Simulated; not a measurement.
# Cd/SiC/Cd: the effect of an inserted layer, part 4 of 7

The clean Cd/SiC/Cd junction against two with a changed interface. Both electrodes are Cd hcp(0001); the barrier is SiC wurtzite(0001) (whole bilayers). In the first transport cell, after relaxation, the nearest pair of electrode and barrier is Cd–C at 2.26 Å, along the normal, at the lower face and Cd–Si at 3.14 Å, at a slant, at the upper one. Added layers are forced onto the same net, whatever their own spacing. All share a net of side 3.03 Å, which strains the lower electrode by +0.0 % and the barrier by -1.9 %, against typed lattice constants near PBE's. The first steps treat the bulk electrodes alone.

PBE DFT, plane waves, PAW files (the session's first sound run).

So far, transmission at the Fermi level (a spin, zone mean): step 4 (transmission over a wide range of energy, inserted clean …) 0.00853.

## Step 5: Conductance on a fine mesh, inserted clean, atomic planes in the barrier 8

Level of this step: PBE DFT, plane waves, PAW files; ballistic transmission by layer matching between semi-infinite leads.

The conductance needs T(E) within ten thermal energies of the Fermi level, on steps under 1.5 kT, and a finer mesh (30×30), since the current can rest on few wavevectors.

input.yaml reads:

```yaml
crystal:
  lattice:
    - [3.03, 0.0, 0.0]
    - [-1.515, 2.6240569735, 0.0]
    - [0.0, 0.0, 85.316337482]
  atoms:
    - { symbol: Cd, position: [0.33333333, 0.66666667, 0.0820475914] }
    - { symbol: Cd, position: [0.0, 0.0, 0.1165220009] }
    - { symbol: Cd, position: [0.33333333, 0.66666667, 0.1509964103] }
    - { symbol: Cd, position: [0.0, 0.0, 0.1854708197] }
    - { symbol: Cd, position: [0.33333333, 0.66666667, 0.2199452292] }
    - { symbol: Cd, position: [0.0, 0.0, 0.2544196386] }
    - { symbol: Cd, position: [0.33333333, 0.66666667, 0.288894048] }
    - { symbol: Cd, position: [0.0, 0.0, 0.3233684575] }
    - { symbol: Cd, position: [0.33333333, 0.66666667, 0.3578428669] }
    - { symbol: Cd, position: [0.0, 0.0, 0.3923172764] }
    - { symbol: Cd, position: [0.33333333, 0.66666667, 0.4224157138] }
    - { symbol: C, position: [0.33333333, 0.66666667, 0.4489338896] }
    - { symbol: Si, position: [0.66666667, 0.33333333, 0.4554188145] }
    - { symbol: C, position: [0.66666667, 0.33333333, 0.4782461763] }
    - { symbol: Si, position: [0.33333333, 0.66666667, 0.4853271222] }
    - { symbol: C, position: [0.33333333, 0.66666667, 0.5080186074] }
    - { symbol: Si, position: [0.66666667, 0.33333333, 0.5151764168] }
    - { symbol: C, position: [0.66666667, 0.33333333, 0.537964285] }
    - { symbol: Si, position: [0.33333333, 0.66666667, 0.5454020436] }
    - { symbol: Cd, position: [0.66666667, 0.33333333, 0.5759098965] }
    - { symbol: Cd, position: [0.33333333, 0.66666667, 0.6076827236] }
    - { symbol: Cd, position: [0.66666667, 0.33333333, 0.6421571331] }
    - { symbol: Cd, position: [0.33333333, 0.66666667, 0.6766315425] }
    - { symbol: Cd, position: [0.66666667, 0.33333333, 0.711105952] }
    - { symbol: Cd, position: [0.33333333, 0.66666667, 0.7455803614] }
    - { symbol: Cd, position: [0.66666667, 0.33333333, 0.7800547708] }
    - { symbol: Cd, position: [0.33333333, 0.66666667, 0.8145291803] }
    - { symbol: Cd, position: [0.66666667, 0.33333333, 0.8490035897] }
    - { symbol: Cd, position: [0.33333333, 0.66666667, 0.8834779991] }
    - { symbol: Cd, position: [0.66666667, 0.33333333, 0.9179524086] }
kpoints:
  mp_grid: { grid: [12, 12, 1] }
scf:
  occupations: { method: fermi_dirac, width: 0.1 }
  max_iter: 150
hamiltonian:
  xc: pbe
output:
  transmission:
    kmesh: [30, 30]
    e_range: [-0.26, 0.27]
    de: 0.0375
    leads: [[4, 6], [24, 26]]
```

On the command line:

```sh
> dft run input.yaml --threads 4 --pin off --max-ram 10240MiB --backend cpu --events-out ev --progress --plain --runs-dir out
```

Numbers of over 12 decimals in the logs are rounded to 6 here.

Output:

```text
[...]
Crystal: 30 atoms, lattice volume = 678.341 Å³
Basis set: ecut = 420 eV, 13077 PW (Γ)
Bands: 284, of which v1, the nominal top of the filled ones, is band 236 counted from 1 (235 counted from 0)
Symmetry: 6 space group operations
[...]
k-points: 19 of 144 (time reversal used)
[...]
SCF iter   1: F=—  HF=-185144.381641 eV  |F-HF|=—  |Δ(HF+E_count)|=         —  Δρ=2.34e-3  dr2=3.42e0  ethr=1.77e-3  ⟨swp⟩=5.5  Hψ=20420  notcnv=0  defer=261
[...]
SCF iter   9: F=-185144.297286 eV  HF=-185144.297286 eV  |F-HF|=2.62e-8  |Δ(HF+E_count)|=  6.69e-10  Δρ=7.52e-7  dr2=3.17e-8  ethr=2.12e-11  ⟨swp⟩=2.7  Hψ=10855  notcnv=0
SCF 1 converged in 9 iterations: F = -185144.297286 eV  dr2 = 3.17e-8
[...]
transmission: 628 of 6188 steps passed
transmission: 1240 of 6188 steps passed
[...]
transmission: 6188 of 6188 steps passed
SCF converged after 9 iterations
Free energy (F): -185144.297286 eV
[...]
Internal energy: -185144.059056 eV  (E = F + TS)
E sigma→0 (E₀):  -185144.178171 eV
Entropy (-TS):   -0.238230 eV (-7.941 meV/atom)
Fermi energy:    10.914004 eV
[...]
--- Band table (eV; the first three rows and the last of 19) ---
  k-point 0: bands = [... 232 lower, 9.3215, 9.3813, 9.3813, 9.8601, 9.8601, 9.9202, 10.0838, 10.4884, ... 44 higher]
  k-point 1: bands = [... 232 lower, 9.1231, 9.2143, 9.3622, 9.4773, 9.7130, 9.9911, 10.1032, 10.2597, ... 44 higher]
  k-point 2: bands = [... 232 lower, 8.8145, 9.1660, 9.3474, 9.3659, 9.7442, 9.9276, 10.0623, 10.5967, ... 44 higher]
  k-point 18: bands = [... 232 lower, 11.4794, 11.5280, 11.5686, 11.6594, 11.7190, 11.7242, 11.7635, 11.8036, ... 44 higher]
--- Transmission ---
  basis      : 73 plane waves across, 68 finite elements along
  points     : 91, standing for a mesh of 30 x 30
  filling    : by the input's occupations and mesh, since the crystals that have channels conduct as metals do. If one of these is a semiconductor, that mesh has misplaced its level
[...]
filled         : 108.1 meV over the level at which it is neutral
    channels       : 6.211111e-1 a spin
    conductance    : 6.0720e14 S/m² at 300 K; may be off by some 0.0 % by where its bands' edges are placed, 7.9 % from the k-mesh, 1.1 % from the distance to neutral
    slowest decay  : 0.0333 /Å at (0.3000, 0.1667)
[...]
filled         : 89.8 meV over the level at which it is neutral
    channels       : 6.077778e-1 a spin
[...]
slowest decay  : 0.0120 /Å at (0.4667, 0.0000)
  junction   : crystal 0 to crystal 1, 20.24 to 62.14 Å
    transmission   : 8.380518e-3 a spin
    conductance    : 8.2361e12 S/m² at 300 K (8.1940e12 on every other point, 8.2493e12 on every other energy)
    error estimate : 0.2 % from the energy spacing and 0.1 % from band edges of the leads and from resonances (wavevectors taken as independent; lower de), 4.4 % from the k-mesh, 20.5 % from the steps of its leads' Hamiltonians or their offsets (lay more layers), 16.9 % from the distance to neutral
    resistance     : 1.1976e-1 Ω µm² beyond half of each lead's own
```

It took 6.4 min on 4 threads of Intel Xeon at 2.50GHz (Skylake/Cascade Lake), shared host; peak memory 4.9 GiB; 24 min of CPU time.

This step gave:

| Item | Value |
| --- | --- |
| transmission at the Fermi level (a spin, zone mean) | 0.008381 |
| channels of the lower lead | 0.6211 |
| channels of the upper lead | 0.6078 |
| ballistic conductance of the lower lead | 6.07e14 S/m² |
| ballistic conductance of the upper lead | 6.04e14 S/m² |
| junction conductance | 8.24e12 S/m² |
| error estimates by source, in the log's order | 0.2, 0.1, 4.4, 20.5, 16.9 % |
| resistance-area product beyond the leads | 0.1198 Ω um² |

One spin. The transmission, zone mean by energy, zero at the Fermi level:

| energy (eV) | transmission, zone mean |
| --- | --- |
| -0.260 | 0.0132 |
| -0.223 | 0.0122 |
| -0.185 | 0.0113 |
| -0.147 | 0.0105 |
| -0.110 | 0.00976 |
| -0.072 | 0.00915 |
| -0.035 | 0.00876 |
| 0.003 | 0.00838 |
| 0.040 | 0.00802 |
| 0.077 | 0.00781 |
| 0.115 | 0.00754 |
| 0.152 | 0.00734 |
| 0.190 | 0.00746 |
| 0.228 | 0.00747 |
| 0.265 | 0.00753 |

One spin. The open channels, zone mean by energy, zero at the Fermi level:

| energy (eV) | lower lead | upper lead |
| --- | --- | --- |
| -0.260 | 0.628 | 0.641 |
| -0.223 | 0.628 | 0.628 |
| -0.185 | 0.628 | 0.628 |
| -0.147 | 0.621 | 0.628 |
| -0.110 | 0.621 | 0.621 |
| -0.072 | 0.594 | 0.594 |
| -0.035 | 0.608 | 0.621 |
| 0.003 | 0.621 | 0.608 |
| 0.040 | 0.639 | 0.626 |
| 0.077 | 0.626 | 0.639 |
| 0.115 | 0.626 | 0.626 |
| 0.152 | 0.679 | 0.639 |
| 0.190 | 0.692 | 0.692 |
| 0.228 | 0.732 | 0.732 |
| 0.265 | 0.799 | 0.732 |

Transmission over k1 and k2. At 0.0025 eV from the Fermi level.

Ten even steps from '_' (0.0000) to '@' (0.0770), each cell a mean:
```
____________________________________________________________
________________________________________________..__________
____________________________________________________..______
____________________________________________________________
____________..__________________________________..______..__
__________..________........________________________________
__________________..--======--::..__________________________
________________..--==++******++==::..______________________
________________..--++##%%%%%%%%##++--..____________________
__________________--++##%%@@@@@@@@##**==..________________..
..__________..____..==**%%@@@@@@@@@@##++--..________________
__..________________::==**%%@@@@@@@@%%##++::________________
______________________::==**##%%@@%%%%##++--..______________
________________________..--++**######**++--..______________
____________________________..--========--::..______________
________________________________..::::::....______..________
____..______..______________________________________________
____..______________________________________________________
____________________________________________________________
____________..______________________________________________
____________....____________________________________________
....________________________....____________________________
```
Columns: k1 (b1) from -0.5 to 0.467; rows upwards: k2 (b2) from -0.5 to 0.467.

G = 8.2e12 S/m² (1/G = 0.121 Ω µm²). The largest error estimate is 20 %, from the leads' potential steps. In the worse lead the potential repeats within 59 meV, which the program flags as too much for a lead, so G carries that doubt. By hand, Landauer's formula with T at one energy: G = (e²/h) ΣT / A = 3.874e-5 S × 0.0168 / 7.951 Å² = 8.2e12 S/m², with T summed over both spins. The printed value averages T over the Fermi window and is 1.0 times this.

## Step 6: Relaxing the interfaces, 18 atoms, inserted 2 monolayer of Hf at the left face

This step: PBE DFT, plane waves, PAW files.

System of this step: Cd/2 monolayer of Hf/SiC/Cd. The cell holds 18 atoms: 8 Cd, 2 Hf, 4 C and 4 Si. Cell: a = 3.030 Å, b = 3.030 Å, c = 51.171 Å, α = 90.0°, β = 90.0°, γ = 120.0°. Vacuum lies along c.

The new interface needs a relaxation of its own, since bond lengths at the faces set the dipole and the overlap. A short slab in vacuum serves: only the barrier and the layers next to it are taken over, and later cells can add or drop layers in the barrier's middle. The dipole correction removes the field that unlike faces would set up across the vacuum.

input.yaml reads:

```yaml
crystal:
  lattice:
    - [3.03, 0.0, 0.0]
    - [-1.515, 2.6240569735, 0.0]
    - [0.0, 0.0, 51.1710569682]
  atoms:
    - { symbol: Cd, position: [0.0, 0.0, 0.1563383771] }
    - { symbol: Cd, position: [0.33333333, 0.66666667, 0.2120339239] }
    - { symbol: Cd, position: [0.0, 0.0, 0.2677294708] }
    - { symbol: Cd, position: [0.33333333, 0.66666667, 0.3234250176] }
    - { symbol: Hf, position: [0.66666667, 0.33333333, 0.3767196244] }
    - { symbol: Hf, position: [0.0, 0.0, 0.4259662132] }
    - { symbol: C, position: [0.0, 0.0, 0.4759944938] }
    - { symbol: Si, position: [0.33333333, 0.66666667, 0.4883469112] }
    - { symbol: C, position: [0.33333333, 0.66666667, 0.5262075725] }
    - { symbol: Si, position: [0.0, 0.0, 0.5385599899] }
    - { symbol: C, position: [0.0, 0.0, 0.5764206512] }
    - { symbol: Si, position: [0.33333333, 0.66666667, 0.5887730686] }
    - { symbol: C, position: [0.33333333, 0.66666667, 0.6266337299] }
    - { symbol: Si, position: [0.0, 0.0, 0.6389861473] }
    - { symbol: Cd, position: [0.33333333, 0.66666667, 0.6765749824] }
    - { symbol: Cd, position: [0.0, 0.0, 0.7322705292] }
    - { symbol: Cd, position: [0.33333333, 0.66666667, 0.7879660761] }
    - { symbol: Cd, position: [0.0, 0.0, 0.8436616229] }
kpoints:
  mp_grid: { grid: [8, 8, 1] }
scf:
  occupations: { method: fermi_dirac, width: 0.1 }
  max_iter: 150
hamiltonian:
  xc: pbe
efield:
  axis: 3
  dipole_correction: true
relax:
  f_tol: 0.04
  max_steps: 60
output:
  forces: true
```

Output:

```text
[...]
Crystal: 18 atoms, lattice volume = 406.856 Å³
Basis set: ecut = 420 eV, 7875 PW (Γ), exchange–correlation on 48×48×720 points (8 copies of the dense FFT grid, shifted against one another)
Bands: 147, of which v1, the nominal top of the filled ones, is band 122 counted from 1 (121 counted from 0)
Symmetry: 6 space group operations
[...]
k-points: 10 of 64 (time reversal used)
[...]
SCF iter   1: F=—  HF=-101023.849629 eV  |F-HF|=—  |Δ(HF+E_count)|=         —  Δρ=1.12e-2  dr2=1.27e2  ethr=1.77e-3  p=-0.027 e·Å  D=-1.20e-2 V/Å  ΔV_dip=0.62 eV  dr2_dipole=9.06e1  V_vac-E_F(+/−)=4.37/3.75 eV  ⟨swp⟩=6.7  Hψ=5936  notcnv=0  defer=47
[...]
SCF iter   8: F=-101023.238167 eV  HF=-101023.238170 eV  |F-HF|=3.78e-6  |Δ(HF+E_count)|=   2.05e-6  Δρ=1.66e-5  dr2=3.94e-6  ethr=1.64e-8  p=-0.001 e·Å  D=-4.73e-4 V/Å  ΔV_dip=0.02 eV  dr2_dipole=5.42e-7  V_vac-E_F(+/−)=3.71/3.69 eV  ⟨swp⟩=4.8  Hψ=4894  notcnv=0
[...]
SCF 1 converged in 8 iterations: F = -101023.238167 eV  dr2 = 3.94e-6
[...]
relax step   1: F+E_penalty+E_count = -101023.23816671 eV  Δ(F+E_penalty+E_count) = +0.000e0 eV  max|allowed force component| = 3.250e0 eV/Å  Δτ_max = 0.0000 Å  (8 SCF iters, dr2 threshold 4.00e-5 eV, accepted)
[...]
SCF iter   7: F=-101024.161630 eV  HF=-101024.161635 eV  |F-HF|=5.65e-6  |Δ(HF+E_count)|=   6.72e-5  Δρ=4.73e-5  dr2=1.05e-5  ethr=4.10e-8  p=0.001 e·Å  D=6.13e-4 V/Å  ΔV_dip=-0.03 eV  dr2_dipole=2.20e-6  V_vac-E_F(+/−)=3.68/3.71 eV  ⟨swp⟩=3.7  Hψ=5568  notcnv=0
[...]
SCF 2 converged in 7 iterations: F = -101024.161630 eV  dr2 = 1.05e-5
[...]
relax step   2: F+E_penalty+E_count = -101024.16162984 eV  Δ(F+E_penalty+E_count) = -9.235e-1 eV  max|allowed force component| = 1.371e0 eV/Å  Δτ_max = 0.1926 Å  (7 SCF iters, dr2 threshold 1.00e-4 eV, accepted)
[...]
SCF iter   7: F=-101024.451730 eV  HF=-101024.451732 eV  |F-HF|=1.95e-6  |Δ(HF+E_count)|=   3.26e-5  Δρ=2.05e-5  dr2=3.02e-6  ethr=4.10e-8  p=0.000 e·Å  D=1.74e-4 V/Å  ΔV_dip=-0.01 eV  dr2_dipole=3.01e-7  V_vac-E_F(+/−)=3.69/3.70 eV  ⟨swp⟩=3.3  Hψ=5411  notcnv=0
[...]
SCF 3 converged in 7 iterations: F = -101024.451730 eV  dr2 = 3.02e-6
relax step   3: F+E_penalty+E_count = -101024.45173027 eV  Δ(F+E_penalty+E_count) = -2.901e-1 eV  max|allowed force component| = 8.605e-1 eV/Å  Δτ_max = 0.1998 Å  (7 SCF iters, dr2 threshold 1.00e-4 eV, accepted)
[...]
relax step   4: F+E_penalty+E_count = -101024.53043700 eV  Δ(F+E_penalty+E_count) = -7.871e-2 eV  max|allowed force component| = 1.583e-1 eV/Å  Δτ_max = 0.1948 Å  (7 SCF iters, dr2 threshold 1.00e-4 eV, accepted)
[...]
relax step   5: F+E_penalty+E_count = -101024.53703172 eV  Δ(F+E_penalty+E_count) = -6.595e-3 eV  max|allowed force component| = 2.539e-1 eV/Å  Δτ_max = 0.2000 Å  (9 SCF iters, accepted)
[...]
relax step   6: F+E_penalty+E_count = -101024.54278953 eV  Δ(F+E_penalty+E_count) = -5.758e-3 eV  max|allowed force component| = 5.210e-2 eV/Å  Δτ_max = 0.0502 Å  (6 SCF iters, dr2 threshold 4.03e-6 eV, accepted)
SCF iter   1: F=—  HF=-101024.543380 eV  |F-HF|=—  |Δ(HF+E_count)|=         —  Δρ=2.64e-4  dr2=3.56e-3  ethr=3.25e-5  p=0.005 e·Å  D=2.27e-3 V/Å  ΔV_dip=-0.12 eV  dr2_dipole=5.21e-4  V_vac-E_F(+/−)=3.68/3.80 eV  ⟨swp⟩=2.8  Hψ=2218  notcnv=0  defer=82
[...]
SCF iter   6: F=-101024.543546 eV  HF=-101024.543546 eV  |F-HF|=9.64e-8  |Δ(HF+E_count)|=   3.39e-8  Δρ=1.78e-6  dr2=8.50e-8  ethr=4.10e-11  p=0.005 e·Å  D=2.17e-3 V/Å  ΔV_dip=-0.11 eV  dr2_dipole=2.81e-8  V_vac-E_F(+/−)=3.67/3.78 eV  ⟨swp⟩=5.1  Hψ=5734  notcnv=0
[...]
SCF 7 converged in 6 iterations: F = -101024.543546 eV  dr2 = 8.50e-8
relax step   7: F+E_penalty+E_count = -101024.54354591 eV  Δ(F+E_penalty+E_count) = -7.564e-4 eV  max|allowed force component| = 5.827e-3 eV/Å  Δτ_max = 0.0158 Å  (6 SCF iters, accepted)
SCF converged after 6 iterations
Free energy (F): -101024.543546 eV
[...]
Internal energy: -101024.316608 eV  (E = F + TS)
E sigma→0 (E₀):  -101024.430077 eV
Entropy (-TS):   -0.226938 eV (-12.608 meV/atom)
Fermi energy:    9.584317 eV
Dipole field:    D = 0.002016 V/Å  (p = 0.004532 e·Å, saw-weighted, corrected)
Work function:   Φ+ = 3.6752 eV   Φ− = 3.7787 eV
[...]
Vacuum region:   at the solve's end the planar-averaged density reaches 3.40e-5 e/Å³ inside the ramp window [0.9305, 0.0695] (bound 1e-5 e/Å³)
[...]
--- Forces (eV/Å), atoms counted from 1 ---
  atom   1  Cd     0.00000000    -0.00000000    -0.00283165
  atom   2  Cd     0.00000000     0.00000000     0.00328532
  atom   3  Cd     0.00000000    -0.00000000    -0.00083059
  atom   4  Cd     0.00000000     0.00000000    -0.00126873
  atom   5  Hf     0.00000000     0.00000000     0.00033915
  atom   6  Hf     0.00000000    -0.00000000     0.00029606
  atom   7  C      0.00000000     0.00000000    -0.00051442
  atom   8  Si    -0.00000000    -0.00000000    -0.00007069
  atom   9  C      0.00000000    -0.00000000    -0.00100620
  atom  10  Si     0.00000000     0.00000000     0.00085104
  atom  11  C      0.00000000     0.00000000    -0.00075288
  atom  12  Si     0.00000000    -0.00000000     0.00582952
  atom  13  C      0.00000000    -0.00000000    -0.00501233
  atom  14  Si     0.00000000     0.00000000     0.00055705
  atom  15  Cd    -0.00000000    -0.00000000     0.00144075
  atom  16  Cd     0.00000000    -0.00000000    -0.00041877
  atom  17  Cd    -0.00000000     0.00000000    -0.00046384
  atom  18  Cd     0.00000000    -0.00000000     0.00061491
  max |Σ_I F_I| component: 4.37e-5 eV/Å
--- Relaxed structure (7 steps of the walk, 7 accepted, 0 SCFs on fresh bases) ---
  F+E_penalty+E_count = -101024.54354591 eV   max|allowed force component| = 5.827e-3 eV/Å
  atoms:
    - { symbol: Cd, position: [4.5932965581217693e-17, 3.459282246566132e-18, 0.163981] }
    - { symbol: Cd, position: [0.333333, 0.666667, 0.220238] }
    - { symbol: Cd, position: [4.473849115282254e-17, 1.0703333897758307e-18, 0.272061] }
    - { symbol: Cd, position: [0.333333, 0.666667, 0.323241] }
    - { symbol: Hf, position: [0.666667, 0.333333, 0.374797] }
    - { symbol: Hf, position: [4.422933871236263e-17, 0, 0.428887] }
    - { symbol: C, position: [4.171534224203711e-17, -4.9759644317950306e-18, 0.471948] }
    - { symbol: Si, position: [0.333333, 0.666667, 0.483634] }
    - { symbol: C, position: [0.333333, 0.666667, 0.521516] }
    - { symbol: Si, position: [4.1372249502639133e-17, -5.662149910590985e-18, 0.533563] }
    - { symbol: C, position: [4.130565913289549e-17, -5.7953306500782604e-18, 0.571239] }
    - { symbol: Si, position: [0.333333, 0.666667, 0.583344] }
    - { symbol: C, position: [0.333333, 0.666667, 0.621152] }
    - { symbol: Si, position: [4.1271975859449626e-17, -5.862697196969992e-18, 0.633711] }
    - { symbol: Cd, position: [0.333333, 0.666667, 0.684447] }
    - { symbol: Cd, position: [4.501736512637423e-17, 1.6280813368792084e-18, 0.737375] }
    - { symbol: Cd, position: [0.333333, 0.666667, 0.790490] }
    - { symbol: Cd, position: [4.437363146813558e-17, 3.4061402040190615e-19, 0.846982] }
```

Elapsed: 2.4 min, on 4 threads; peak memory 1.6 GiB; 8.9 min of CPU time.

Relaxation path:

| step | energy less that of the first step (eV) | largest force component (eV/Å) |
| --- | --- | --- |
| 1 | 0.0000 | 3.2498 |
| 2 | -0.9235 | 1.3712 |
| 3 | -1.2136 | 0.8605 |
| 4 | -1.2923 | 0.1583 |
| 5 | -1.2989 | 0.2539 |
| 6 | -1.3046 | 0.0521 |
| 7 | -1.3054 | 0.0058 |

Forces are held to the 6 operations that the run works with; a distortion that breaks them can't arise in this run.

The atoms that moved most (Å):

| atom | dx | dy | dz | length |
| --- | --- | --- | --- | --- |
| Cd2 | 0.000 | 0.000 | 0.420 | 0.420 |
| Cd15 | 0.000 | 0.000 | 0.403 | 0.403 |
| Cd1 | 0.000 | 0.000 | 0.391 | 0.391 |
| C13 | 0.000 | 0.000 | -0.280 | 0.280 |
| Si12 | 0.000 | 0.000 | -0.278 | 0.278 |
| Si14 | 0.000 | 0.000 | -0.270 | 0.270 |
| C11 | 0.000 | 0.000 | -0.265 | 0.265 |
| Cd16 | 0.000 | 0.000 | 0.261 | 0.261 |

The relaxed structure:

```cif
data_structure
_symmetry_space_group_name_H-M 'P 1'
_symmetry_Int_Tables_number 1
_cell_length_a 3.0300
_cell_length_b 3.0300
_cell_length_c 51.1711
_cell_angle_alpha 90.000
_cell_angle_beta 90.000
_cell_angle_gamma 120.000
_cell_volume 406.86
loop_
_atom_site_label
_atom_site_type_symbol
_atom_site_fract_x
_atom_site_fract_y
_atom_site_fract_z
_atom_site_occupancy
Cd1 Cd 0.00000 0.00000 0.16398 1
Cd2 Cd 0.33333 0.66667 0.22024 1
Cd3 Cd 0.00000 0.00000 0.27206 1
Cd4 Cd 0.33333 0.66667 0.32324 1
Hf5 Hf 0.66667 0.33333 0.37480 1
Hf6 Hf 0.00000 0.00000 0.42889 1
C7 C 0.00000 0.00000 0.47195 1
Si8 Si 0.33333 0.66667 0.48363 1
C9 C 0.33333 0.66667 0.52152 1
Si10 Si 0.00000 0.00000 0.53356 1
C11 C 0.00000 0.00000 0.57124 1
Si12 Si 0.33333 0.66667 0.58334 1
C13 C 0.33333 0.66667 0.62115 1
Si14 Si 0.00000 0.00000 0.63371 1
Cd15 Cd 0.33333 0.66667 0.68445 1
Cd16 Cd 0.00000 0.00000 0.73738 1
Cd17 Cd 0.33333 0.66667 0.79049 1
Cd18 Cd 0.00000 0.00000 0.84698 1
```

This step gave:

| Quantity | Value |
| --- | --- |
| free energy | -101024.5435 eV |
| Fermi energy | 9.584 eV |

The largest force component on a free atom ends at 0.0058 eV/Å. At one or more of this run's solves the program warned of density in the dipole ramp over its bound, where dipole, forces and levels can be off.

[end of part 4 of 7]

[Logs are printed without paths, hosts, clocks, repeated set-up lines and the standing remarks that a program may print on its own settings, such as how far it seeks lower states.]

[Hosts, paths, dates, database ids (printed as entryN), source tags and the programs' standing remarks are cut or masked in the printed files.]
